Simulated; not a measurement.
# How the conductance of Ag/AlN/Ag changes with thickness, part 2 of 3

How fast does the current through Ag/AlN/Ag fall with each added layer? Both electrodes are Ag fcc(001); the barrier is AlN rock salt(001) (non-polar). In the first transport cell, after relaxation, the nearest pair of electrode and barrier is Ag–N at 2.61 Å, along the normal, at the lower face and Ag–N at 2.61 Å, along the normal, at the upper one. All share a net of side 2.878 Å, which strains the lower electrode by -1.9 % and the barrier by +0.0 %, against typed lattice constants near PBE's. The first steps treat the bulk electrodes alone.

PBE DFT, plane waves, PAW files (the session's first sound run).

So far, transmission at the Fermi level (a spin, zone mean): step 4 (the open system: T(E)) 0.00173. Also channels of the lower lead: step 4 0.924.

### Step 5. Conductance, atomic planes in the barrier 2, gap between the electrodes 7.29 Å

System of this step: Ag/AlN/Ag. The cell holds 20 atoms: 16 Ag, 2 N and 2 Al. Its edges and angles: a = 2.878 Å, b = 2.878 Å, c = 50.910 Å, α = 90.0°, β = 90.0°, γ = 90.0°. Regions: left electrode, 8 atoms (8 Ag); barrier, 4 atoms (2 N and 2 Al); right electrode, 8 atoms (8 Ag). Vacuum lies along c.

The conductance needs T(E) within ten thermal energies of the Fermi level, on steps under 1.5 kT, and a finer mesh (28×28), since the current can rest on few wavevectors.

Input file input.yaml:

```yaml
crystal:
  lattice:
    - [2.878, 0.0, 0.0]
    - [0.0, 2.878, 0.0]
    - [0.0, 0.0, 50.9099074126]
  atoms:
    - { symbol: Ag, position: [0.5, 0.5, 0.1374977947] }
    - { symbol: Ag, position: [0.0, 0.0, 0.1791685657] }
    - { symbol: Ag, position: [0.5, 0.5, 0.2208393367] }
    - { symbol: Ag, position: [0.0, 0.0, 0.2625101077] }
    - { symbol: Ag, position: [0.5, 0.5, 0.3041808787] }
    - { symbol: Ag, position: [0.0, 0.0, 0.3458516497] }
    - { symbol: Ag, position: [0.5, 0.5, 0.3875224207] }
    - { symbol: Ag, position: [0.0, 0.0, 0.4283644874] }
    - { symbol: "N", position: [0.0, 0.0, 0.479683683] }
    - { symbol: Al, position: [0.5, 0.5, 0.4798639899] }
    - { symbol: "N", position: [0.5, 0.5, 0.5203162792] }
    - { symbol: Al, position: [0.0, 0.0, 0.5201359583] }
    - { symbol: Ag, position: [0.5, 0.5, 0.5716355122] }
    - { symbol: Ag, position: [0.0, 0.0, 0.6124775793] }
    - { symbol: Ag, position: [0.5, 0.5, 0.6541483503] }
    - { symbol: Ag, position: [0.0, 0.0, 0.6958191213] }
    - { symbol: Ag, position: [0.5, 0.5, 0.7374898923] }
    - { symbol: Ag, position: [0.0, 0.0, 0.7791606633] }
    - { symbol: Ag, position: [0.5, 0.5, 0.8208314343] }
    - { symbol: Ag, position: [0.0, 0.0, 0.8625022053] }
kpoints:
  mp_grid: { grid: [10, 10, 1] }
scf:
  occupations: { method: fermi_dirac, width: 0.1 }
  max_iter: 150
hamiltonian:
  xc: pbe
output:
  transmission:
    kmesh: [28, 28]
    e_range: [-0.26, 0.27]
    de: 0.0375
    leads: [[3, 4], [16, 17]]
```

Launch:

```
$ dft run input.yaml --threads 4 --pin off --max-ram 10240MiB --backend cpu --events-out ev --progress --plain --runs-dir out
```

Wall time 81 s (4 threads of Arm Neoverse V2, shared host); peak memory 2.3 GiB.

This step gave:

| Property | Result |
| --- | --- |
| free energy | -123293.9746 eV |
| Fermi energy | 11.11 eV |
| transmission at the Fermi level (a spin, zone mean) | 0.06288 |
| channels of the lower lead | 0.8890 |
| channels of the upper lead | 0.8992 |
| potential step in the lower lead | 16.3 meV |
| ballistic conductance of the lower lead | 8.38e14 S/m² |
| ballistic conductance of the upper lead | 8.38e14 S/m² |
| junction conductance | 5.88e13 S/m² |
| error estimates by source, in the log's order | 0, 0, 8, 1.8, 0.4 % |
| resistance-area product beyond the leads | 0.01581 Ω um² |

One spin. The transmission, zone mean by energy, zero at the Fermi level:

| energy (eV) | transmission, zone mean |
| --- | --- |
| -0.260 | 0.0593 |
| -0.223 | 0.0597 |
| -0.185 | 0.0602 |
| -0.147 | 0.0606 |
| -0.110 | 0.0611 |
| -0.072 | 0.0617 |
| -0.035 | 0.0622 |
| 0.003 | 0.0629 |
| 0.040 | 0.0636 |
| 0.077 | 0.0643 |
| 0.115 | 0.0651 |
| 0.152 | 0.0660 |
| 0.190 | 0.0669 |
| 0.228 | 0.0679 |
| 0.265 | 0.0689 |

One spin. Table of open channels, zone mean by energy, zero at the Fermi level:

```
energy (eV)  lower lead  upper lead
     -0.260       0.869       0.869
     -0.223       0.879       0.879
     -0.185       0.879       0.879
     -0.147       0.879       0.889
     -0.110       0.899       0.899
     -0.072       0.899       0.899
     -0.035       0.899       0.899
      0.003       0.889       0.899
      0.040       0.899       0.899
      0.077       0.899       0.899
      0.115       0.899       0.909
      0.152       0.909       0.909
      0.190       0.930       0.930
      0.228       0.930       0.930
      0.265       0.930       0.930
```

Transmission over k1 and k2. At 0.0025 eV from the Fermi level.

Values, 12 rows by 16 columns, each cell a mean:
```
0.000 0.001 0.005 0.001 0.013 0.063 0.138 0.200 0.213 0.179 0.105 0.037 0.003 0.003 0.003 0.000
0.000 0.006 0.005 0.001 0.008 0.025 0.046 0.062 0.067 0.056 0.037 0.017 0.003 0.002 0.007 0.003
0.000 0.004 0.003 0.000 0.002 0.006 0.011 0.015 0.016 0.013 0.009 0.004 0.001 0.001 0.004 0.002
0.021 0.047 0.022 0.002 0.018 0.052 0.086 0.116 0.126 0.104 0.073 0.037 0.006 0.008 0.035 0.049
0.083 0.130 0.052 0.004 0.038 0.107 0.174 0.239 0.265 0.212 0.147 0.077 0.013 0.017 0.085 0.155
0.106 0.185 0.072 0.006 0.053 0.147 0.248 0.367 0.420 0.315 0.204 0.107 0.018 0.023 0.119 0.225
0.100 0.169 0.066 0.005 0.048 0.133 0.221 0.317 0.359 0.276 0.184 0.097 0.016 0.021 0.109 0.207
0.057 0.093 0.039 0.003 0.029 0.084 0.137 0.184 0.202 0.165 0.115 0.060 0.010 0.013 0.063 0.105
0.007 0.022 0.012 0.001 0.009 0.028 0.048 0.064 0.070 0.058 0.040 0.020 0.003 0.004 0.018 0.019
0.000 0.003 0.001 0.000 0.002 0.005 0.010 0.013 0.014 0.012 0.008 0.004 0.001 0.001 0.002 0.002
0.000 0.005 0.008 0.001 0.013 0.046 0.089 0.123 0.132 0.110 0.071 0.030 0.004 0.004 0.009 0.001
0.000 0.000 0.001 0.001 0.006 0.039 0.098 0.129 0.136 0.119 0.074 0.020 0.001 0.001 0.000 0.000
```
Columns: k1 (b1) from -0.5 to 0.464; rows upwards: k2 (b2) from -0.5 to 0.464.

G = 5.9e13 S/m² (1/G = 0.0170 Ω µm²). The largest error estimate is 8 %, from the mesh across the current. In the worse lead the potential repeats within 21 meV, which the program lets pass. By hand, Landauer's formula with T at one energy: G = (e²/h) ΣT / A = 3.874e-5 S × 0.126 / 8.283 Å² = 5.9e13 S/m², with T summed over both spins. The printed value averages T over the Fermi window and is 1.0 times this.

### Step 6. Conductance on a fine mesh, atomic planes in the barrier 3, gap between the electrodes 9.33 Å

System of this step: Ag/AlN/Ag. The cell holds 22 atoms: 16 Ag, 3 N and 3 Al. Its edges and angles: a = 2.878 Å, b = 2.878 Å, c = 52.945 Å, α = 90.0°, β = 90.0°, γ = 90.0°. Regions: left electrode, 8 atoms (8 Ag); barrier, 6 atoms (3 N and 3 Al); right electrode, 8 atoms (8 Ag). Vacuum lies along c.

Barrier layers are added or taken out in the middle, and the relaxed faces stay.

Input file input.yaml:

```yaml
crystal:
  lattice:
    - [2.878, 0.0, 0.0]
    - [0.0, 2.878, 0.0]
    - [0.0, 0.0, 52.9449547523]
  atoms:
    - { symbol: Ag, position: [0.5, 0.5, 0.1322127865] }
    - { symbol: Ag, position: [0.0, 0.0, 0.1722818564] }
    - { symbol: Ag, position: [0.5, 0.5, 0.2123509263] }
    - { symbol: Ag, position: [0.0, 0.0, 0.2524199962] }
    - { symbol: Ag, position: [0.5, 0.5, 0.2924890661] }
    - { symbol: Ag, position: [0.0, 0.0, 0.332558136] }
    - { symbol: Ag, position: [0.5, 0.5, 0.3726272059] }
    - { symbol: Ag, position: [0.0, 0.0, 0.4118994245] }
    - { symbol: "N", position: [0.0, 0.0, 0.4612460621] }
    - { symbol: Al, position: [0.5, 0.5, 0.4614194386] }
    - { symbol: "N", position: [0.5, 0.5, 0.5000054834] }
    - { symbol: Al, position: [0.0, 0.0, 0.4999944639] }
    - { symbol: "N", position: [0.0, 0.0, 0.5387539015] }
    - { symbol: Al, position: [0.5, 0.5, 0.5385805116] }
    - { symbol: Ag, position: [0.0, 0.0, 0.5881005752] }
    - { symbol: Ag, position: [0.5, 0.5, 0.6273727941] }
    - { symbol: Ag, position: [0.0, 0.0, 0.667441864] }
    - { symbol: Ag, position: [0.5, 0.5, 0.7075109339] }
    - { symbol: Ag, position: [0.0, 0.0, 0.7475800038] }
    - { symbol: Ag, position: [0.5, 0.5, 0.7876490737] }
    - { symbol: Ag, position: [0.0, 0.0, 0.8277181436] }
    - { symbol: Ag, position: [0.5, 0.5, 0.8677872135] }
kpoints:
  mp_grid: { grid: [10, 10, 1] }
scf:
  occupations: { method: fermi_dirac, width: 0.1 }
  max_iter: 150
hamiltonian:
  xc: pbe
output:
  transmission:
    kmesh: [28, 28]
    e_range: [-0.26, 0.27]
    de: 0.0375
    leads: [[3, 4], [18, 19]]
```

Elapsed: 85 s, on 4 threads; peak memory 2.5 GiB.

This step gave:

One spin. Table of transmission, zone mean by energy, zero at the Fermi level:

```
energy (eV)  transmission, zone mean
     -0.260                   0.0144
     -0.223                   0.0176
     -0.185                   0.0160
     -0.147                   0.0147
     -0.110                   0.0149
     -0.072                   0.0140
     -0.035                   0.0126
      0.003                   0.0123
      0.040                   0.0121
      0.077                   0.0121
      0.115                   0.0121
      0.152                   0.0122
      0.190                   0.0124
      0.228                   0.0127
      0.265                   0.0132
```

One spin. Table of open channels, zone mean by energy, zero at the Fermi level:

```
energy (eV)  lower lead  upper lead
     -0.260       0.869       0.869
     -0.223       0.879       0.879
     -0.185       0.879       0.879
     -0.147       0.879       0.899
     -0.110       0.899       0.899
     -0.072       0.899       0.899
     -0.035       0.899       0.889
      0.003       0.889       0.899
      0.040       0.899       0.899
      0.077       0.899       0.899
      0.115       0.899       0.909
      0.152       0.909       0.909
      0.190       0.930       0.930
      0.228       0.930       0.930
      0.265       0.930       0.930
```

Transmission over k1 and k2. At 0.0025 eV from the Fermi level.

Ten even steps from '0' (0.000) to '9' (0.174), each cell a mean:
```
0000000000001222100000000000
0000000000000000000000000000
0000000000001111100000000000
0000000000011121110000000000
0000000000000111000000000000
0000000000000000000000000000
0000000000000000000000000000
9000000000000111000000000000
6100110000012333210000011001
0200111000123555321000111002
0301221000124676421000122103
0201111000124565421000111102
4100111000012343210000111001
9000000000001111100000000000
1000000000000000000000000000
0000000000000000000000000000
0000000000000000000000000000
0000000000011111110000000000
0000000000011111110000000000
0000000000000000000000000000
0000000000000111000000000000
0000000000780000087000000000
```
Columns: k1 (b1) from -0.5 to 0.464; rows upwards: k2 (b2) from -0.5 to 0.464.

G = 1.2e13 S/m² (1/G = 0.0853 Ω µm²), 0.20 times the step before of this kind. The largest error estimate is 21 %, from the mesh across the current. In the worse lead the potential repeats within 21 meV, which the program lets pass, though it still puts 6.7 % of error on the junction's conductance through them.

### Step 7. Conductance on a fine mesh, 24 atoms

System of this step: Ag/AlN/Ag. The cell holds 24 atoms: 16 Ag, 4 N and 4 Al. Cell: a = 2.878 Å, b = 2.878 Å, c = 54.980 Å, α = 90.0°, β = 90.0°, γ = 90.0°. Regions: left electrode, 8 atoms (8 Ag); barrier, 8 atoms (4 N and 4 Al); right electrode, 8 atoms (8 Ag). Vacuum lies along c.

Input file input.yaml:

```yaml
crystal:
  lattice:
    - [2.878, 0.0, 0.0]
    - [0.0, 2.878, 0.0]
    - [0.0, 0.0, 54.980002092]
  atoms:
    - { symbol: Ag, position: [0.5, 0.5, 0.1273190203] }
    - { symbol: Ag, position: [0.0, 0.0, 0.1659049608] }
    - { symbol: Ag, position: [0.5, 0.5, 0.2044909014] }
    - { symbol: Ag, position: [0.0, 0.0, 0.2430768419] }
    - { symbol: Ag, position: [0.5, 0.5, 0.2816627825] }
    - { symbol: Ag, position: [0.0, 0.0, 0.3202487231] }
    - { symbol: Ag, position: [0.5, 0.5, 0.3588346636] }
    - { symbol: Ag, position: [0.0, 0.0, 0.3966532477] }
    - { symbol: "N", position: [0.0, 0.0, 0.4441733532] }
    - { symbol: Al, position: [0.5, 0.5, 0.4443403123] }
    - { symbol: "N", position: [0.5, 0.5, 0.4814875209] }
    - { symbol: Al, position: [0.0, 0.0, 0.4814981093] }
    - { symbol: "N", position: [0.0, 0.0, 0.5185124399] }
    - { symbol: Al, position: [0.5, 0.5, 0.5185018284] }
    - { symbol: "N", position: [0.5, 0.5, 0.5558266118] }
    - { symbol: Al, position: [0.0, 0.0, 0.5556596398] }
    - { symbol: Ag, position: [0.5, 0.5, 0.6033467519] }
    - { symbol: Ag, position: [0.0, 0.0, 0.6411653364] }
    - { symbol: Ag, position: [0.5, 0.5, 0.6797512769] }
    - { symbol: Ag, position: [0.0, 0.0, 0.7183372175] }
    - { symbol: Ag, position: [0.5, 0.5, 0.7569231581] }
    - { symbol: Ag, position: [0.0, 0.0, 0.7955090986] }
    - { symbol: Ag, position: [0.5, 0.5, 0.8340950392] }
    - { symbol: Ag, position: [0.0, 0.0, 0.8726809797] }
kpoints:
  mp_grid: { grid: [10, 10, 1] }
scf:
  occupations: { method: fermi_dirac, width: 0.1 }
  max_iter: 150
hamiltonian:
  xc: pbe
output:
  transmission:
    kmesh: [28, 28]
    e_range: [-0.26, 0.27]
    de: 0.0375
    leads: [[3, 4], [20, 21]]
```

Elapsed: 92 s, on 4 threads; peak memory 2.6 GiB; 5.8 min of CPU time.

G = 1.9e12 S/m² (1/G = 0.529 Ω µm²), 0.16 times the step before of this kind. The largest error estimate is 15 %, from the mesh across the current. In the worse lead the potential repeats within 21 meV, which the program lets pass.

### Step 8. Conductance, atomic planes in the barrier 5, gap between the electrodes 13.4 Å

System of this step: Ag/AlN/Ag. The cell holds 26 atoms: 16 Ag, 5 N and 5 Al. Its edges and angles: a = 2.878 Å, b = 2.878 Å, c = 57.015 Å, α = 90.0°, β = 90.0°, γ = 90.0°. Regions: left electrode, 8 atoms (8 Ag); barrier, 10 atoms (5 N and 5 Al); right electrode, 8 atoms (8 Ag). Vacuum lies along c.

Input file input.yaml:

```yaml
crystal:
  lattice:
    - [2.878, 0.0, 0.0]
    - [0.0, 2.878, 0.0]
    - [0.0, 0.0, 57.0150494318]
  atoms:
    - { symbol: Ag, position: [0.5, 0.5, 0.122774602] }
    - { symbol: Ag, position: [0.0, 0.0, 0.1599832883] }
    - { symbol: Ag, position: [0.5, 0.5, 0.1971919747] }
    - { symbol: Ag, position: [0.0, 0.0, 0.2344006611] }
    - { symbol: Ag, position: [0.5, 0.5, 0.2716093474] }
    - { symbol: Ag, position: [0.0, 0.0, 0.3088180338] }
    - { symbol: Ag, position: [0.5, 0.5, 0.3460267202] }
    - { symbol: Ag, position: [0.0, 0.0, 0.3824954395] }
    - { symbol: "N", position: [0.0, 0.0, 0.4283194022] }
    - { symbol: Al, position: [0.5, 0.5, 0.428480402] }
    - { symbol: "N", position: [0.5, 0.5, 0.4643017093] }
    - { symbol: Al, position: [0.0, 0.0, 0.4643119197] }
    - { symbol: "N", position: [0.0, 0.0, 0.4999948703] }
    - { symbol: Al, position: [0.5, 0.5, 0.5000050808] }
    - { symbol: "N", position: [0.5, 0.5, 0.5356982529] }
    - { symbol: Al, position: [0.0, 0.0, 0.5356880201] }
    - { symbol: "N", position: [0.0, 0.0, 0.571680564] }
    - { symbol: Al, position: [0.5, 0.5, 0.5715195518] }
    - { symbol: Ag, position: [0.0, 0.0, 0.6175045601] }
    - { symbol: Ag, position: [0.5, 0.5, 0.6539732798] }
    - { symbol: Ag, position: [0.0, 0.0, 0.6911819662] }
    - { symbol: Ag, position: [0.5, 0.5, 0.7283906526] }
    - { symbol: Ag, position: [0.0, 0.0, 0.7655993389] }
    - { symbol: Ag, position: [0.5, 0.5, 0.8028080253] }
    - { symbol: Ag, position: [0.0, 0.0, 0.8400167117] }
    - { symbol: Ag, position: [0.5, 0.5, 0.877225398] }
kpoints:
  mp_grid: { grid: [10, 10, 1] }
scf:
  occupations: { method: fermi_dirac, width: 0.1 }
  max_iter: 150
hamiltonian:
  xc: pbe
output:
  transmission:
    kmesh: [28, 28]
    e_range: [-0.26, 0.27]
    de: 0.0375
    leads: [[3, 4], [22, 23]]
```

It took 1.7 min on 4 threads; peak memory 2.7 GiB.

G = 3.2e11 S/m² (1/G = 3.17 Ω µm²), 0.17 times the step before of this kind. The largest error estimate is 14 %, from the mesh across the current. In the worse lead the potential repeats within 21 meV, which the program lets pass.

### Step 9. Conductance on a fine mesh, atomic planes in the barrier 6, gap between the electrodes 15.43 Å

System of this step: Ag/AlN/Ag. The cell holds 28 atoms: 16 Ag, 6 N and 6 Al. Cell: a = 2.878 Å, b = 2.878 Å, c = 59.050 Å, α = 90.0°, β = 90.0°, γ = 90.0°. Regions: left electrode, 8 atoms (8 Ag); barrier, 12 atoms (6 N and 6 Al); right electrode, 8 atoms (8 Ag). Vacuum lies along c.

Input file input.yaml:

```yaml
crystal:
  lattice:
    - [2.878, 0.0, 0.0]
    - [0.0, 2.878, 0.0]
    - [0.0, 0.0, 59.0500967715]
  atoms:
    - { symbol: Ag, position: [0.5, 0.5, 0.1185434128] }
    - { symbol: Ag, position: [0.0, 0.0, 0.1544697738] }
    - { symbol: Ag, position: [0.5, 0.5, 0.1903961348] }
    - { symbol: Ag, position: [0.0, 0.0, 0.2263224958] }
    - { symbol: Ag, position: [0.5, 0.5, 0.2622488568] }
    - { symbol: Ag, position: [0.0, 0.0, 0.2981752178] }
    - { symbol: Ag, position: [0.5, 0.5, 0.3341015787] }
    - { symbol: Ag, position: [0.0, 0.0, 0.3693134742] }
    - { symbol: "N", position: [0.0, 0.0, 0.4135582026] }
    - { symbol: Al, position: [0.5, 0.5, 0.4137136539] }
    - { symbol: "N", position: [0.5, 0.5, 0.4483004492] }
    - { symbol: Al, position: [0.0, 0.0, 0.4483103077] }
    - { symbol: "N", position: [0.0, 0.0, 0.4827635144] }
    - { symbol: Al, position: [0.5, 0.5, 0.482773373] }
    - { symbol: "N", position: [0.5, 0.5, 0.5172265797] }
    - { symbol: Al, position: [0.0, 0.0, 0.5172364383] }
    - { symbol: "N", position: [0.0, 0.0, 0.5516995144] }
    - { symbol: Al, position: [0.5, 0.5, 0.5516896342] }
    - { symbol: "N", position: [0.5, 0.5, 0.5864417647] }
    - { symbol: Al, position: [0.0, 0.0, 0.5862863014] }
    - { symbol: Ag, position: [0.5, 0.5, 0.6306865255] }
    - { symbol: Ag, position: [0.0, 0.0, 0.6658984213] }
    - { symbol: Ag, position: [0.5, 0.5, 0.7018247822] }
    - { symbol: Ag, position: [0.0, 0.0, 0.7377511432] }
    - { symbol: Ag, position: [0.5, 0.5, 0.7736775042] }
    - { symbol: Ag, position: [0.0, 0.0, 0.8096038652] }
    - { symbol: Ag, position: [0.5, 0.5, 0.8455302262] }
    - { symbol: Ag, position: [0.0, 0.0, 0.8814565872] }
kpoints:
  mp_grid: { grid: [10, 10, 1] }
scf:
  occupations: { method: fermi_dirac, width: 0.1 }
  max_iter: 150
hamiltonian:
  xc: pbe
output:
  transmission:
    kmesh: [28, 28]
    e_range: [-0.26, 0.27]
    de: 0.0375
    leads: [[3, 4], [24, 25]]
```

Elapsed: 1.8 min, on 4 threads; peak memory 2.9 GiB; 6.7 min of CPU time.

G = 6.3e10 S/m² (1/G = 15.8 Ω µm²), 0.20 times the step before of this kind. The largest error estimate is 25 %, from the mesh across the current. In the worse lead the potential repeats within 21 meV, which the program lets pass.

### Step 10. Comparing the runs

Times are for 4 threads of Arm Neoverse V2, shared host. The series side by side:

| no. | gap between the electrodes (Å) | junction conductance (S/m²) | resistance-area product beyond the leads (Ω um²) | time | memory (GiB) |
| --- | --- | --- | --- | --- | --- |
| 1 | 7.29 | 5.88e13 | 0.01581 | 81 s | 2.3 |
| 2 | 9.33 | 1.17e13 | 0.08407 | 85 s | 2.5 |
| 3 | 11.36 | 1.89e12 | 0.5280 | 92 s | 2.6 |
| 4 | 13.4 | 3.15e11 | 3.169 | 1.7 min | 2.7 |
| 5 | 15.43 | 6.34e10 | 15.77 | 1.8 min | 2.9 |

The runs together. The transmission, zone mean by energy, zero at the Fermi level:

```csv
energy (eV),7.29,9.33,11.36,13.4,15.43
-0.260,0.0593,0.0144,0.00208,4.9e-4,7.6e-5
-0.223,0.0597,0.0176,0.00206,5.6e-4,7.4e-5
-0.185,0.0602,0.0160,0.00205,4.7e-4,7.3e-5
-0.147,0.0606,0.0147,0.00204,4.2e-4,7.1e-5
-0.110,0.0611,0.0149,0.00203,3.9e-4,7.0e-5
-0.072,0.0617,0.0140,0.00202,3.6e-4,6.9e-5
-0.035,0.0622,0.0126,0.00202,3.4e-4,6.8e-5
0.003,0.0629,0.0123,0.00202,3.3e-4,6.8e-5
0.040,0.0636,0.0121,0.00202,3.3e-4,6.7e-5
0.077,0.0643,0.0121,0.00203,3.3e-4,6.7e-5
0.115,0.0651,0.0121,0.00203,3.3e-4,6.7e-5
0.152,0.0660,0.0122,0.00204,3.4e-4,6.7e-5
0.190,0.0669,0.0124,0.00206,3.4e-4,6.7e-5
0.228,0.0679,0.0127,0.00207,3.5e-4,6.7e-5
0.265,0.0689,0.0132,0.00209,3.7e-4,6.8e-5
```

### Step 11. Decay with thickness

This step: Fit of the logarithm of the conductance against the barrier's thickness, from PBE DFT, plane waves, PAW files.

No new run: the logarithm is fitted against the thickness.

Numbers from this step:

| Item | Value |
| --- | --- |
| decay constant of the conductance | 0.85 Å⁻¹ |
| r.m.s. misfit of ln G | 0.06 |

From the end points alone, β = ln(5.88e+13 / 6.34e+10) / 8.14 Å = 6.83 / 8.14 Å = 0.84 Å⁻¹.

(Part 2 of 3 ends here.)

[Logs are printed without paths, hosts, clocks, repeated set-up lines and the standing remarks that a program may print on its own settings, such as how far it seeks lower states.]

[Hosts, paths, dates, database ids (printed as entryN), source tags and the programs' standing remarks are cut or masked in the printed files.]
